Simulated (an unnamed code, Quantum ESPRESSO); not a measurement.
# Lattice dynamics of YB6 (Pm-3m) in two programs, part 2 of 4

Aim: the phonon dispersion of YB6 (Pm-3m), checked by a second program.

Quantum ESPRESSO 7.5; DFT LDA, scalar-relativistic, plane waves, PseudoDojo norm-conserving pseudopotentials.

So far. Step 2 (A probe with smearing): No gap opens on this mesh, so smearing is kept; the start stands at -6.3 GPa. Step 4 (Self-consistent run for the response): The cell stands at -0.11 GPa, close enough for phonons. The relaxed cell has a = 4.041 Å (conventional setting).

The database entry behind the starting cell differs from later determinations by our own check (about 0.3 % long, ideal inner coordinate), so it need not match the best structure at ambient conditions.

**5. Phonons on a q mesh**

Linear response treats each wavevector in the unit cell, with no supercell; the 2×2×2 mesh fixes the range of the force constants to be had.

ph.in reads:

```
phonons
&inputph
   prefix = 'x'
   outdir = './tmp'
   fildyn = 'x.dyn'
   tr2_ph = 1.0d-18
   alpha_mix(1) = 0.4
   nmix_ph = 8
   ldisp = .true.
   nq1 = 2
   nq2 = 2
   nq3 = 2
/
```

Started as:

```console
OMP_NUM_THREADS=1 mpirun -n 8 ph.x -nk 8 -in ph.in > ph.out
```

Numbers of over 12 decimals in the logs are rounded to 6 here.

What it wrote:

```text
[banners, grids, parts of the stress and lines that vanish by symmetry left out]
[banner, memory and clock lines left out]
Program PHONON v.7.5

[...]
Exchange-correlation= PW
                           (   1   4   0   0   0   0   0)
[...]
(   4 q-points):
[...]
kinetic-energy cut-off    =      76.0000  Ry
     charge density cut-off    =     304.0000  Ry
     convergence threshold     =      1.0E-18
[...]
Exchange-correlation= PW
                           (   1   4   0   0   0   0   0)
[...]
q = (   0.0000000   0.0000000   0.0000000 )
     49 Sym.Ops. (with q -> -q+G )
     G cutoff =  449.1123  (  39847 G-vectors)     FFT grid: ( 45, 45, 45)
     number of k points=    20  Marzari-Vanderbilt smearing, width (Ry)=  0.0200
[...]
Mode symmetry, O_h (m-3m)  point group:
[...]
Representation #   1 mode #   1
[...]
End of self-consistent calculation
     Convergence has been achieved
     Representation #   2 modes #   2   3
[...]
End of self-consistent calculation
     Convergence has been achieved
     Representation #   3 modes #   4   5   6
[...]
End of self-consistent calculation
     Convergence has been achieved
     Representation #   4 modes #   7   8   9
[...]
End of self-consistent calculation
     Convergence has been achieved
     Representation #   5 modes #  10  11  12
[...]
Convergence has been achieved
     Representation #   6 modes #  13  14  15
[...]
Convergence has been achieved
[...]
Convergence has been achieved
[...]
Convergence has been achieved
[...]
q = (    0.000000000   0.000000000   0.000000000 )
[...]
freq (    1) =       0.030533 [THz] =       1.018470 [cm-1]
     freq (    2) =       0.030533 [THz] =       1.018470 [cm-1]
     freq (    3) =       0.030533 [THz] =       1.018470 [cm-1]
     freq (    4) =       3.335526 [THz] =     111.261161 [cm-1]
     freq (    5) =       3.335526 [THz] =     111.261161 [cm-1]
     freq (    6) =       3.335526 [THz] =     111.261161 [cm-1]
     freq (    7) =      15.899740 [THz] =     530.358250 [cm-1]
     freq (    8) =      15.899740 [THz] =     530.358250 [cm-1]
     freq (    9) =      15.899740 [THz] =     530.358250 [cm-1]
     freq (   10) =      16.718955 [THz] =     557.684314 [cm-1]
     freq (   11) =      16.718955 [THz] =     557.684314 [cm-1]
     freq (   12) =      16.718955 [THz] =     557.684314 [cm-1]
     freq (   13) =      21.949533 [THz] =     732.157597 [cm-1]
     freq (   14) =      21.949533 [THz] =     732.157597 [cm-1]
[...]
Mode symmetry, O_h (m-3m)  point group:
     freq (   1-   3) =          1.0  [cm-1]   --> T_1u G_15  G_4- I
     freq (   4-   6) =        111.3  [cm-1]   --> T_1u G_15  G_4- I
     freq (   7-   9) =        530.4  [cm-1]   --> T_2u G_25  G_5-
     freq (  10-  12) =        557.7  [cm-1]   --> T_1g G_15' G_4+
     freq (  13-  15) =        732.2  [cm-1]   --> T_2g G_25' G_5+ R
     freq (  16-  18) =        897.9  [cm-1]   --> T_1u G_15  G_4- I
     freq (  19-  20) =       1223.7  [cm-1]   --> E_g  G_12  G_3+ R
     freq (  21-  21) =       1389.1  [cm-1]   --> A_1g G_1   G_1+ R
[...]
Mode symmetry, D_4h(4/mmm) point group:
[...]
Representation #   1 mode #   1
[...]
Convergence has been achieved
     Representation #   2 mode #   2
[...]
Convergence has been achieved
     Representation #   3 mode #   3
[...]
Convergence has been achieved
     Representation #   4 modes #   4   5
[...]
Convergence has been achieved
     Representation #   5 modes #   6   7
[...]
Convergence has been achieved
     Representation #   6 modes #   8   9
[...]
Convergence has been achieved
[...]
q = (    0.000000000   0.000000000  -0.500000000 )
[...]
Mode symmetry, D_4h(4/mmm) point group:
     freq (   1-   1) =        -34.1  [cm-1]   --> A_2u X_4' M_4'
     freq (   2-   3) =         64.2  [cm-1]   --> E_u  X_5' M_5'
     freq (   4-   5) =        212.1  [cm-1]   --> E_g  X_5  M_5
     freq (   6-   7) =        385.2  [cm-1]   --> E_u  X_5' M_5'
     freq (   8-   8) =        457.7  [cm-1]   --> A_1g X_1  M_1
     freq (   9-   9) =        538.3  [cm-1]   --> B_1g X_2  M_2
     freq (  10-  10) =        553.3  [cm-1]   --> A_1u X_1' M_1'
     freq (  11-  12) =        564.4  [cm-1]   --> E_g  X_5  M_5
     freq (  13-  13) =        732.4  [cm-1]   --> B_1u X_2' M_2'
     freq (  14-  15) =        753.2  [cm-1]   --> E_u  X_5' M_5'
     freq (  16-  16) =        854.5  [cm-1]   --> A_2u X_4' M_4'
     freq (  17-  18) =        943.9  [cm-1]   --> E_g  X_5  M_5
     freq (  19-  19) =       1222.2  [cm-1]   --> B_2u X_3' M_3'
     freq (  20-  20) =       1246.6  [cm-1]   --> A_1g X_1  M_1
     freq (  21-  21) =       1339.5  [cm-1]   --> A_2u X_4' M_4'
[...]
Mode symmetry, D_4h(4/mmm) point group:
[...]
Representation #  11 mode #  13
[...]
Representation #  15 modes #  20  21
[...]
q = (    0.000000000  -0.500000000  -0.500000000 )
[...]
Mode symmetry, D_4h(4/mmm) point group:
     freq (   1-   1) =         46.6  [cm-1]   --> A_2u X_4' M_4'
     freq (   2-   3) =         56.6  [cm-1]   --> E_u  X_5' M_5'
     freq (   4-   4) =        166.2  [cm-1]   --> B_1g X_2  M_2
     freq (   5-   5) =        268.7  [cm-1]   --> B_1u X_2' M_2'
     freq (   6-   7) =        398.5  [cm-1]   --> E_g  X_5  M_5
     freq (   8-   9) =        493.0  [cm-1]   --> E_u  X_5' M_5'
     freq (  10-  11) =        600.3  [cm-1]   --> E_u  X_5' M_5'
     freq (  12-  12) =        602.5  [cm-1]   --> A_1u X_1' M_1'
     freq (  13-  14) =        747.5  [cm-1]   --> E_g  X_5  M_5
     freq (  15-  15) =        764.3  [cm-1]   --> A_1g X_1  M_1
     freq (  16-  16) =        786.4  [cm-1]   --> A_2g X_4  M_4
     freq (  17-  17) =        924.8  [cm-1]   --> B_2g X_3  M_3
     freq (  18-  18) =        978.2  [cm-1]   --> B_1u X_2' M_2'
     freq (  19-  20) =       1253.0  [cm-1]   --> E_u  X_5' M_5'
     freq (  21-  21) =       1291.2  [cm-1]   --> B_2g X_3  M_3
[...]
Mode symmetry, O_h (m-3m)  point group:
[...]
Convergence has been achieved
[...]
Convergence has been achieved
[...]
Convergence has been achieved
     Representation #   4 mode #  10
[...]
Convergence has been achieved
     Representation #   5 modes #  11  12
[...]
Convergence has been achieved
[...]
Convergence has been achieved
     Representation #   7 modes #  16  17  18
[...]
End of self-consistent calculation
     Convergence has been achieved
     Representation #   8 modes #  19  20  21
[...]
End of self-consistent calculation
     Convergence has been achieved
[...]
q = (   -0.500000000  -0.500000000  -0.500000000 )
[...]
freq (   14) =      22.210898 [THz] =     740.875824 [cm-1]
     freq (   15) =      22.210898 [THz] =     740.875824 [cm-1]
     freq (   16) =      23.411625 [THz] =     780.927761 [cm-1]
     freq (   17) =      23.411625 [THz] =     780.927761 [cm-1]
     freq (   18) =      30.336655 [THz] =    1011.921877 [cm-1]
     freq (   19) =      37.902889 [THz] =    1264.304296 [cm-1]
     freq (   20) =      37.902889 [THz] =    1264.304296 [cm-1]
     freq (   21) =      37.902889 [THz] =    1264.304296 [cm-1]
[...]
Mode symmetry, O_h (m-3m)  point group:
     freq (   1-   3) =         46.1  [cm-1]   --> T_1u G_15  G_4-
     freq (   4-   6) =        158.4  [cm-1]   --> T_2u G_25  G_5-
     freq (   7-   9) =        602.0  [cm-1]   --> T_2g G_25' G_5+
     freq (  10-  12) =        613.3  [cm-1]   --> T_1g G_15' G_4+
     freq (  13-  15) =        740.9  [cm-1]   --> T_1u G_15  G_4-
     freq (  16-  17) =        780.9  [cm-1]   --> E_u  G_12' G_3-
     freq (  18-  18) =       1011.9  [cm-1]   --> A_2u G_2'  G_2-
     freq (  19-  21) =       1264.3  [cm-1]   --> T_2g G_25' G_5+


[key lines of the parts left out:]
the Fermi energy is    11.9012 ev
```

Numbers from this step:

| Property | Result |
| --- | --- |
| largest acoustic frequency at the zone centre before the sum rule | 1.02 cm⁻¹ |
| highest optical zone-centre mode (no LO-TO term) | 1389 cm⁻¹ |
| lowest optical zone-centre mode | 111.3 cm⁻¹ |
| lowest mode on the q mesh (acoustic ones at the zone centre apart) | -34.13 cm⁻¹ |

Frequencies (cm⁻¹) at each irreducible wavevector; negative means imaginary. Frequencies by wavevector:

| q (fractions) | star | mode 1 | mode 2 | mode 3 | mode 4 | mode 19 | mode 20 | mode 21 |
| --- | --- | --- | --- | --- | --- | --- | --- | --- |
| 0 0 0 | 1 | 1.02 | 1.02 | 1.02 | 111.3 | 1224 | 1224 | 1389 |
| 0 0 -0.5 | 3 | -34.13 | 64.18 | 64.18 | 212.1 | 1222 | 1247 | 1340 |
| 0 -0.5 -0.5 | 3 | 46.6 | 56.57 | 56.57 | 166.2 | 1253 | 1253 | 1291 |
| -0.5 -0.5 -0.5 | 1 | 46.08 | 46.08 | 46.08 | 158.4 | 1264 | 1264 | 1264 |

The acoustic modes at Γ come out as far as 1.0 cm⁻¹ from zero, where they should vanish, a small numerical error.

**6. Fourier transform to real space**

The dynamical matrices of the mesh are Fourier-transformed to force constants in real space.

q2r.in reads:

```
&input
   fildyn = 'x.dyn'
   zasr = 'crystal'
   flfrc = 'x.fc'
/
```

Started as:

```console
q2r.x < q2r.in > q2r.out
```

What it wrote:

```text
[banners, grids, parts of the stress and lines that vanish by symmetry left out]
[banner, memory and clock lines left out]
Program Q2R v.7.5

  reading grid info from file x.dyn0

  reading force constants from file x.dyn1
  Dielectric Tensor not found
  nqs=            1
 q=   0.00000000  0.00000000  0.00000000
  reading force constants from file x.dyn2
  nqs=            3
 q=   0.00000000  0.00000000 -0.50000000
[...]
reading force constants from file x.dyn3
  nqs=            3
[...]
q=  -0.50000000  0.00000000 -0.50000000
  reading force constants from file x.dyn4
  nqs=            1
 q=  -0.50000000 -0.50000000 -0.50000000

      q-space grid ok, #points =    8

      fft-check success (sum of imaginary terms < 10^-12)
```

**7. Interpolated phonon bands**

From the force constants any wavevector is cheap; points of the mesh come back as solved, but for the sum rule and, in polar crystals, the LO-TO term at Γ; the rest is interpolation.

matdyn.in reads:

```
&input
   asr = 'crystal'
   flfrc = 'x.fc'
   flfrq = 'x.freq'
   flvec = 'x.modes'
   q_in_band_form = .true.
   q_in_cryst_coord = .true.
/
8
  0.0000000   0.0000000   0.0000000  12  ! GAMMA
  0.0000000   0.5000000   0.0000000  12  ! X
  0.5000000   0.5000000   0.0000000  12  ! M
  0.0000000   0.0000000   0.0000000  12  ! GAMMA
  0.5000000   0.5000000   0.5000000  12  ! R
  0.0000000   0.5000000   0.0000000   1  ! X
  0.5000000   0.5000000   0.5000000  12  ! R
  0.5000000   0.5000000   0.0000000   1  ! M
```

Started as:

```console
matdyn.x -in matdyn.in > matdyn.out
```

What it wrote:

```text
[banner, memory and clock lines left out]
Program MATDYN v.7.5

 mass for atomic type   1 not given; uses mass from file x.fc
 mass for atomic type   2 not given; uses mass from file x.fc
 Norm of the difference between old and new effective charges:    0.000000

 Norm of the difference between old and new force-constants:   2.84634e-06

     Message from routine matdyn:
     Z* not found in file x.fc, TO-LO splitting at q=0 will be absent!
     Message from routine matdyn:
     Z* not found in file x.fc, TO-LO splitting at q=0 will be absent!

Note: The following floating-point exceptions are signalling: IEEE_UNDERFLOW_FLAG
```

Read from the output:

```
lowest frequency on the path : -34.13 cm⁻¹
```

Matdyn.x, sum rule crystal. The phonon branches at the labelled points (cm⁻¹):

| point | branch 1 | branch 2 | branch 3 | branch 4 | branch 18 | branch 19 | branch 20 | branch 21 |
| --- | --- | --- | --- | --- | --- | --- | --- | --- |
| Γ | 0 | 0 | 0 | 111 | 898 | 1224 | 1224 | 1389 |
| halfway | 44 | 58 | 58 | 147 | 923 | 1223 | 1232 | 1368 |
| X | -34 | 64 | 64 | 212 | 944 | 1222 | 1247 | 1340 |
| halfway | 32 | 56 | 60 | 230 | 962 | 1233 | 1250 | 1321 |
| M | 47 | 57 | 57 | 166 | 978 | 1253 | 1253 | 1291 |
| halfway | 52 | 52 | 59 | 178 | 944 | 1229 | 1236 | 1348 |
| Γ | 0 | 0 | 0 | 111 | 898 | 1224 | 1224 | 1389 |
| halfway | 52 | 53 | 53 | 274 | 967 | 1239 | 1239 | 1329 |
| R | 46 | 46 | 46 | 158 | 1012 | 1264 | 1264 | 1264 |
| halfway | 43 | 53 | 54 | 261 | 985 | 1242 | 1254 | 1304 |
| X | -34 | 64 | 64 | 212 | 944 | 1222 | 1247 | 1340 |
| jump to R | 46 | 46 | 46 | 158 | 1012 | 1264 | 1264 | 1264 |
| halfway | 46 | 52 | 52 | 162 | 1000 | 1259 | 1259 | 1278 |
| M | 47 | 57 | 57 | 166 | 978 | 1253 | 1253 | 1291 |

Lowest modes at the softest wavevector of the mesh; phase exp(i q.(R + tau)). The modes at q = (0.000, 0.000, 0.500) (shares of kinetic energy by element, %) (negative means imaginary):

| mode | frequency (cm⁻¹) | Y % | B % |
| --- | --- | --- | --- |
| 1 | -34.1 | 100 | 0 |
| 2 | 64.2 | 100 | 0 |
| 3 | 64.2 | 100 | 0 |
| 4 | 212.1 | 0 | 100 |
| 5 | 212.1 | 0 | 100 |
| 6 | 385.2 | 0 | 100 |

Displacements in mode 1 (-34.1 cm⁻¹), the largest set to 1, in the home cell:
```
Y1   0.00  0.00  1.00
B2  -0.01  0.00  0.00
B3   0.00 -0.01  0.00
B4   0.01  0.00  0.00
B5   0.00  0.01  0.00
B6   0.00  0.00 -0.04
B7   0.00  0.00  0.04
```

Displacements in mode 2 (64.2 cm⁻¹), the largest set to 1, in the home cell:
```
Y1   1.00  0.00  0.00
B2   0.00  0.00 -0.01
B3   0.00  0.00  0.00
B4   0.00  0.00  0.01
B5   0.00  0.00  0.00
B6   0.07  0.00  0.00
B7  -0.07  0.00  0.00
```

Force constants by pair (phonopy on the run's constants); pairs near half the supercell's span include their periodic images. Pair force constants, by row:

| atom | neighbour | distance (Å) | third of the trace (eV/Å²) | along the pair's line (eV/Å²) |
| --- | --- | --- | --- | --- |
| Y1 | itself | 0 | 0.9919 | – |
| Y1 | B | 2.969 | -0.041 | -0.0881 |
| Y1 | Y | 4.041 | 0.121 | 0.3403 |
| Y1 | B | 4.318 | -0.0311 | -0.1414 |
| Y1 | Y | 5.715 | 0.0753 | 0.2437 |
| Y1 | Y | 7 | 0.1495 | 0.1495 |
| B2 | itself | 0 | 24.04 | – |
| B2 | B | 1.608 | -7.629 | -17.93 |
| B2 | B | 1.72 | -3.295 | -8.546 |
| B2 | B | 2.433 | -1.289 | -3.634 |
| B2 | Y | 2.969 | -0.041 | -0.0881 |
| B2 | B | 3.076 | -0.1739 | -0.7052 |
| B2 | B | 3.995 | 0.0428 | 0.1059 |
| B2 | B | 4.041 | 0.041 | 0.0963 |
| B2 | B | 4.041 | -0.3311 | -0.7261 |
| B3 | itself | 0 | 24.04 | – |
| B3 | B | 1.608 | -7.629 | -17.93 |
| B3 | B | 1.72 | -3.295 | -8.546 |
| B3 | B | 2.433 | -1.289 | -3.634 |
| B3 | Y | 2.969 | -0.041 | -0.0881 |
| B3 | B | 3.076 | -0.1739 | -0.7052 |
| B3 | B | 3.995 | 0.0428 | 0.1059 |
| B3 | B | 4.041 | 0.041 | 0.0963 |
| B3 | B | 4.041 | -0.3311 | -0.7261 |
| B4 | itself | 0 | 24.04 | – |
| B4 | B | 1.608 | -7.629 | -17.93 |
| B4 | B | 1.72 | -3.295 | -8.546 |
| B4 | B | 2.433 | -1.289 | -3.634 |
| B4 | Y | 2.969 | -0.041 | -0.0881 |
| B4 | B | 3.076 | -0.1739 | -0.7052 |

Mode patterns, pair constants, displacements and means over the zone were worked out by phonopy from the force constants of q2r.x.

The path dips to 34i cm⁻¹.

**8. Density of states**

Sums over the zone need many more wavevectors than were solved, so the interpolation is sampled on a dense mesh.

matdyn.in reads:

```
&input
   asr = 'crystal'
   flfrc = 'x.fc'
   dos = .true.
   fldos = 'x.dos'
   nk1 = 11
   nk2 = 11
   nk3 = 11
   deltaE = 1.0
/
```

Started as:

```console
matdyn.x -in matdyn.in > matdyn.out
```

What it wrote:

```text
[banner, memory and clock lines left out]
Program MATDYN v.7.5

 mass for atomic type   1 not given; uses mass from file x.fc
 mass for atomic type   2 not given; uses mass from file x.fc
 Norm of the difference between old and new effective charges:    0.000000

 Norm of the difference between old and new force-constants:   2.84634e-06

     Message from routine matdyn:
     Z* not found in file x.fc, TO-LO splitting at q=0 will be absent!

Note: The following floating-point exceptions are signalling: IEEE_UNDERFLOW_FLAG
```

Read from the output:

| Quantity | Value |
| --- | --- |
| share of modes beyond 3i cm⁻¹ on the dense interpolated mesh | 0.0018 |

The phonon density of states has structure finer than the step of the table below, so its rows give means over 25 cm⁻¹, whole bins alone (the curve runs from -32.1 to 1390 cm⁻¹). Peaks (cm⁻¹: height): total 57.9: 0.152, 264.9: 0.0268, 462.9: 0.0338, 597.9: 0.0707, 741.9: 0.140, 921.9: 0.0324, 1245.8: 0.0654; B 264.9: 0.0267, 390.9: 0.0243, 462.9: 0.0338, 597.9: 0.0707, 741.9: 0.140, 921.9: 0.0324, 1245.8: 0.0654; Y 57.9: 0.151.

Tetrahedra. The phonon density of states by wavenumber; means over each step; values in 1/cm⁻¹/cell:

| wavenumber (cm⁻¹) | total | B | Y |
| --- | --- | --- | --- |
| 0 | 0.00189 | 8.7e-6 | 0.00189 |
| 25 | 0.00855 | 1.4e-4 | 0.00841 |
| 50 | 0.0920 | 7.0e-4 | 0.0913 |
| 75 | 0.0156 | 1.2e-4 | 0.0155 |
| 100 | 6.3e-5 | 4.2e-5 | 2.1e-5 |
| 125 | 0.00121 | 9.4e-4 | 2.6e-4 |
| 150 | 0.00304 | 0.00277 | 2.6e-4 |
| 175 | 0.00800 | 0.00784 | 1.6e-4 |
| 200 | 0.0124 | 0.0123 | 9.3e-5 |
| 225 | 0.0165 | 0.0164 | 5.6e-5 |
| 250 | 0.0194 | 0.0194 | 4.0e-5 |
| 275 | 0.0210 | 0.0210 | 2.5e-5 |
| 300 | 0.00867 | 0.00867 | 3.5e-6 |
| 325 | 0.00657 | 0.00657 | 0 |
| 350 | 0.0125 | 0.0125 | 0 |
| 375 | 0.0154 | 0.0154 | 0 |
| 400 | 0.0189 | 0.0189 | 0 |
| 425 | 0.00820 | 0.00820 | 0 |
| 450 | 0.0162 | 0.0162 | 0 |
| 475 | 0.0265 | 0.0265 | 0 |
| 500 | 0.0212 | 0.0212 | 0 |
| 525 | 0.0155 | 0.0155 | 0 |
| 550 | 0.0212 | 0.0212 | 0 |
| 575 | 0.0514 | 0.0514 | 0 |
| 600 | 0.0524 | 0.0524 | 0 |
| 625 | 0.00361 | 0.00361 | 0 |
| 650 | 0 | 0 | 0 |
| 675 | 0 | 0 | 0 |
| 700 | 0 | 0 | 0 |
| 725 | 0.0271 | 0.0271 | 9.3e-7 |
| 750 | 0.0898 | 0.0898 | 9.9e-6 |
| 775 | 0.00329 | 0.00329 | 0 |
| 800 | 0.00754 | 0.00754 | 0 |
| 825 | 0.0108 | 0.0108 | 0 |
| 850 | 0.0142 | 0.0142 | 0 |
| 875 | 0.0120 | 0.0120 | 0 |
| 900 | 0.0145 | 0.0145 | 0 |
| 925 | 0.0252 | 0.0252 | 0 |
| 950 | 0.0151 | 0.0151 | 0 |
| 975 | 0.0146 | 0.0146 | 0 |
| 1000 | 0.00639 | 0.00639 | 0 |
| 1025 | 1.7e-4 | 1.7e-4 | 0 |
| 1050 | 0 | 0 | 0 |
| 1075 | 0 | 0 | 0 |
| 1100 | 0 | 0 | 0 |
| 1125 | 0 | 0 | 0 |
| 1150 | 0 | 0 | 0 |
| 1175 | 0 | 0 | 0 |
| 1200 | 5.9e-5 | 5.9e-5 | 0 |
| 1225 | 0.0315 | 0.0315 | 0 |
| 1250 | 0.0464 | 0.0464 | 0 |
| 1275 | 0.00561 | 0.00561 | 0 |
| 1300 | 0.0106 | 0.0106 | 0 |
| 1325 | 0.0136 | 0.0136 | 0 |
| 1350 | 0.00906 | 0.00906 | 0 |
| 1375 | 0.00326 | 0.00326 | 0 |

**9. Modes with the sum rule**

A rigid shift of the crystal must cost nothing, but grids and finite bases break this; the acoustic sum rule is imposed before the matrix is diagonalised again.

dynmat.in reads:

```
&input
   fildyn = 'x.dyn1'
   asr = 'crystal'
   fileig = 'dynmat.eig'
/
```

Started as:

```console
dynmat.x -in dynmat.in > dynmat.out
```

What it wrote:

```text
[banner, memory and clock lines left out]
Program DYNMAT v.7.5

     Reading Dynamical Matrix from file x.dyn1
     ...Force constants read
     ...epsilon and Z* not read (not found on file)
     Acoustic Sum Rule: || Z*(ASR) - Z*(orig)|| =    0.000000E+00
     Acoustic Sum Rule: ||dyn(ASR) - dyn(orig)||=    8.050671E-06
     A direction for q was not specified:TO-LO splitting will be absent

     Polarizability (A^3 units)
     multiply by 1.000000 for Clausius-Mossotti correction
         0.000000    0.000000    0.000000
         0.000000    0.000000    0.000000
         0.000000    0.000000    0.000000

     IR activities are in (D/A)^2/amu units

# mode   [cm-1]    [THz]      IR
    1     -0.00   -0.0000    0.0000
    2     -0.00   -0.0000    0.0000
    3      0.00    0.0000    0.0000
    4    111.27    3.3357    0.0000
    5    111.27    3.3357    0.0000
    6    111.27    3.3357    0.0000
    7    530.36   15.8997    0.0000
    8    530.36   15.8997    0.0000
    9    530.36   15.8997    0.0000
   10    557.68   16.7190    0.0000
   11    557.68   16.7190    0.0000
   12    557.68   16.7190    0.0000
   13    732.16   21.9495    0.0000
   14    732.16   21.9495    0.0000
   15    732.16   21.9495    0.0000
   16    897.92   26.9191    0.0000
   17    897.92   26.9191    0.0000
   18    897.92   26.9191    0.0000
   19   1223.66   36.6843    0.0000
   20   1223.66   36.6843    0.0000
   21   1389.08   41.6437    0.0000

[end of the log left out, with the tail of the file of modes that dynmat.x writes under the same name]
```

Unit eigenvectors of the mass-weighted matrix after the sum rule; no LO-TO term. Modes at Γ, with each element's share of the kinetic energy:

| mode | frequency (cm⁻¹) | symmetry | Y % | B % |
| --- | --- | --- | --- | --- |
| 1 | 0.0 | acoustic | 58 | 42 |
| 2 | 0.0 | acoustic | 58 | 42 |
| 3 | 0.0 | acoustic | 58 | 42 |
| 4 | 111.3 | T1u | 42 | 58 |
| 5 | 111.3 | T1u | 42 | 58 |
| 6 | 111.3 | T1u | 42 | 58 |
| 7 | 530.4 | T2u | 0 | 100 |
| 8 | 530.4 | T2u | 0 | 100 |
| 9 | 530.4 | T2u | 0 | 100 |
| 10 | 557.7 | T1g | 0 | 100 |
| 11 | 557.7 | T1g | 0 | 100 |
| 12 | 557.7 | T1g | 0 | 100 |
| 13 | 732.2 | T2g | 0 | 100 |
| 14 | 732.2 | T2g | 0 | 100 |
| 15 | 732.2 | T2g | 0 | 100 |
| 16 | 897.9 | T1u | 0 | 100 |
| 17 | 897.9 | T1u | 0 | 100 |
| 18 | 897.9 | T1u | 0 | 100 |
| 19 | 1223.7 | Eg | 0 | 100 |
| 20 | 1223.7 | Eg | 0 | 100 |
| 21 | 1389.1 | A1g | 0 | 100 |

Displacements in mode 4 (111.3 cm⁻¹), the largest set to 1:
```
Y1   0.02 -0.07  0.71
B2  -0.03  0.09 -0.96
B3  -0.02  0.10 -0.96
B4  -0.03  0.09 -0.96
B5  -0.02  0.10 -0.96
B6  -0.02  0.09 -1.00
B7  -0.02  0.09 -1.00
```

Displacements in mode 21 (1389.1 cm⁻¹), the largest set to 1:
```
Y1   0.00  0.00  0.00
B2   1.00  0.00  0.00
B3   0.00  1.00  0.00
B4  -1.00  0.00  0.00
B5   0.00 -1.00  0.00
B6   0.00  0.00  1.00
B7   0.00  0.00 -1.00
```

The rule moves no optical mode by more than 0.1 cm⁻¹.

(Part 2 of 4 ends here.)

[Host names and launcher messages were left out of these logs when they were recorded.]

[Logs are printed without paths, hosts, clocks, repeated set-up lines and the standing remarks that a program may print on its own settings, such as how far it seeks lower states.]

[Hosts, paths, dates, database ids (printed as entryN), source tags and the programs' standing remarks are cut or masked in the printed files.]
